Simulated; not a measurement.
# KMnF3 (cubic perovskite) (Pm-3m): how robust is the cRPA U?, part 2 of 2

Wanted: the sensitivity and cost of U and J for KMnF3 (cubic perovskite) (Pm-3m).

Constrained RPA on LDA, plane waves, PAW.

So far. Step 4 (Changed: 2×2×2 mesh): On the Mn d shell, screening brings the on-site interaction from 20.8 eV down to U = 7.38 eV. Step 6 (Changed: smooth pair densities): On the Mn d shell, screening brings the on-site interaction from 20.5 eV down to U = 7.05 eV.

The structure was built from a prototype and need not be the compound's stable phase.

## 8. Changed: potentials

This step: constrained RPA on LDA, plane waves, norm-conserving pseudopotentials.

Contents of input.yaml:

```yaml
crystal:
  lattice:
    - [0.0, -3.86870287, 0.0]
    - [0.0, 0.0, 3.86870287]
    - [-3.86870287, 0.0, 0.0]
  atoms:
    - { symbol: K, position: [0.0, 0.0, 0.0] }
    - { symbol: Mn, position: [0.5, 0.5, 0.5] }
    - { symbol: F, position: [0.5, 0.5, 0.0] }
    - { symbol: F, position: [0.5, 0.0, 0.5] }
    - { symbol: F, position: [0.0, 0.5, 0.5] }
kpoints:
  mp_grid: { grid: [6, 6, 6] }
hamiltonian:
  xc: lda
  pseudopotentials: { kind: nc }
scf:
  occupations: { method: gaussian, width: 0.08 }
  n_extra_bands: 19
  max_iter: 150
  lower_state_search: "off"
output:
  crpa:
    kmesh: [4, 4, 4]
    target_bands: [v3, c2]
    projections: [{ species: Mn, l: d, shell: 3 }]
```

Run with:

```
dft run input.yaml --threads 4 --pin off --max-ram 9216MiB --backend cpu --events-out ev --progress --plain --runs-dir out
```

Numbers of over 12 decimals in the logs are rounded to 6 here.

The log of the run:

```text
[...]
Crystal: 5 atoms, lattice volume = 57.902 Å³
Basis set: ecut = 1306.14654 eV, 6187 PW (Γ)
Bands: 42, of which v1, the nominal top of the filled ones, is band 23 counted from 1 (22 counted from 0)
Symmetry: 48 space group operations
[...]
k-points: 20 of 216
[...]
χ-basis size per q: N_G = 203..228
[...]
screened: U = 7.0735 eV, U' = 5.9494 eV, J = 0.5676 eV
      screened d-shell averages: U_bar = F0 = 6.1742 eV, J_bar = 0.7924 eV
      screened, to within: U = 1.7e-2 eV, U' = 1.7e-2 eV, J = 9.5e-4 eV
      screened d-shell averages, to within: U_bar = 1.5e-2 eV, J_bar = 1.4e-3 eV
      bare: V = 20.5352 eV, V' = 19.1078 eV, J = 0.6931 eV
      bare d-shell averages: V_bar = F0 = 19.3933 eV, J_bar = 0.9786 eV
[...]
[key lines of the parts left out:]
SCF converged after 12 iterations
Free energy (F): -5784.613085 eV
Fermi energy:    10.497236 eV
```

The job ended after 4 min (4 threads of Arm Neoverse V2, shared host; peak memory 1.2 GiB; 15 min of CPU time).

Numbers from this step:

```
U                                                 : 7.073 eV
U prime (inter-orbital)                           : 5.949 eV
J                                                 : 0.5676 eV
bare V                                            : 20.54 eV
bare J                                            : 0.6931 eV
stated bound on U                                 : 0.01619 eV
U over bare V                                     : 0.3445
electrons in the window                           : 5.000
head of the constrained inverse dielectric matrix : 0.3859
least eigenvalue of the projection's overlap      : 0.7624
target functions                                  : 5
bands in the sums                                 : 50
width of the target bands                         : 3.357 eV
weight of the projected orbitals in the window    : 0.8925
```

On the Mn d shell, screening brings the on-site interaction from 20.5 eV down to U = 7.07 eV.

## 9. Changed: volume -3 %

This step: constrained RPA on LDA, plane waves, PAW.

The cell differs from the one that the last finished run ended in (a 3.869 → 3.830 Å, b 3.869 → 3.830 Å, c 3.869 → 3.830 Å).

Changes to input.yaml since step 8:

```diff
@@ -2,5 +2,5 @@
   lattice:
-    - [0.0, -3.86870287, 0.0]
-    - [0.0, 0.0, 3.86870287]
-    - [-3.86870287, 0.0, 0.0]
+    - [0.0, -3.8296223913, 0.0]
+    - [0.0, 0.0, 3.8296223913]
+    - [-3.8296223913, 0.0, 0.0]
   atoms:
@@ -15,3 +15,2 @@
   xc: lda
-  pseudopotentials: { kind: nc }
 scf:
@@ -26 +25,6 @@
     projections: [{ species: Mn, l: d, shell: 3 }]
+  local_orbitals:
+    kmesh: [8, 8, 8]
+    orbitals: [{ species: Mn, l: d, shell: 3 }]
+    window: { bands: [v3, c2] }
+    seedname: lo
```

The log of the run:

```text
[...]
Crystal: 5 atoms, lattice volume = 56.165 Å³
Basis set: ecut = 420 eV, 1045 PW (Γ)
Bands: 42, of which v1, the nominal top of the filled ones, is band 23 counted from 1 (22 counted from 0)
Symmetry: 48 space group operations
[...]
k-points: 20 of 216
[...]
χ-basis size per q: N_G = 196..216
[...]
screened: U = 6.9800 eV, U' = 5.8564 eV, J = 0.5691 eV
      screened d-shell averages: U_bar = F0 = 6.0812 eV, J_bar = 0.7939 eV
      screened, to within: U = 1.7e-2 eV, U' = 1.7e-2 eV, J = 1.1e-3 eV
      screened d-shell averages, to within: U_bar = 1.5e-2 eV, J_bar = 1.5e-3 eV
      bare: V = 20.4966 eV, V' = 19.0702 eV, J = 0.6923 eV
      bare d-shell averages: V_bar = F0 = 19.3555 eV, J_bar = 0.9775 eV
[...]
[key lines of the parts left out:]
SCF converged after 8 iterations
Free energy (F): -7720.839801 eV
Fermi energy:    10.924364 eV
```

Elapsed: 60 s, on 4 threads; peak memory 0.54 GiB; 3.8 min of CPU time.

Numbers from this step:

- U: 6.980 eV
- U prime (inter-orbital): 5.856 eV
- J: 0.5691 eV
- bare V: 20.50 eV
- bare J: 0.6923 eV
- stated bound on U: 0.01654 eV
- U over bare V: 0.3405
- electrons in the window: 5.000
- head of the constrained inverse dielectric matrix: 0.3773
- least eigenvalue of the projection's overlap: 0.7296
- target functions: 5
- bands in the sums: 50
- r.m.s. miss of the model bands: 3.16e-5 eV
- width of the target bands: 3.669 eV
- weight of the projected orbitals in the window: 0.8784

On the Mn d shell, screening brings the on-site interaction from 20.5 eV down to U = 6.98 eV.

## 10. Side by side

Times are wall times on 4 threads of Arm Neoverse V2, shared host, good to a factor of about two.

```tsv
run	bare V (eV)	U (eV)	J (eV)	bound on U (eV)	width (eV)	time
target window	20.51	7.005	0.570	0.0168	3.47	62 s
6×6×6 mesh	20.50	7.004	0.570	0.0162	3.47	6.5 min
2×2×2 mesh	20.77	7.382	0.577	0.0119	3.47	7.6 s
smooth pair densities	20.51	7.053	0.597	0.0021	3.47	86 s
potentials	20.54	7.073	0.568	0.0162	3.36	4 min
volume -3 %	20.50	6.980	0.569	0.0165	3.67	60 s
```

## 11. Summary of results

```json
{"target window": "U 7.01 eV, J 0.57 eV", "6×6×6 mesh": "U 7.00 eV, J 0.57 eV", "2×2×2 mesh": "U 7.38 eV, J 0.58 eV", "smooth pair densities": "U 7.05 eV, J 0.60 eV", "potentials": "U 7.07 eV, J 0.57 eV", "volume -3 %": "U 6.98 eV, J 0.57 eV"}
```

6×6×6 mesh moves U by −0.001 eV (within the solver's bounds, for the mean over orbitals) at 6.3 times the time. 2×2×2 mesh moves U by +0.38 eV at 0.12 times the time. Smooth pair densities moves U by +0.05 eV. Potentials moves U by +0.07 eV at 3.8 times the time. Volume -3 % moves U by −0.03 eV (within the solver's bounds, for the mean over orbitals). The printed bound covers the solver alone, not the mesh. The parent state is non-magnetic and the interaction static (zero frequency); U depends on the window and the orbitals, so it belongs to this model alone.

[Paths, hosts, dates, memory and timing lines, banners, echoed tables and standing remarks are left out of the program output.]

[Logs are printed without paths, hosts, clocks, repeated set-up lines and the standing remarks that a program may print on its own settings, such as how far it seeks lower states.]

[Runs of the session that timed out or met a known fault of the program may be left out.]

[Hosts, paths, dates, database ids (printed as entryN), source tags and the programs' standing remarks are cut or masked in the printed files.]
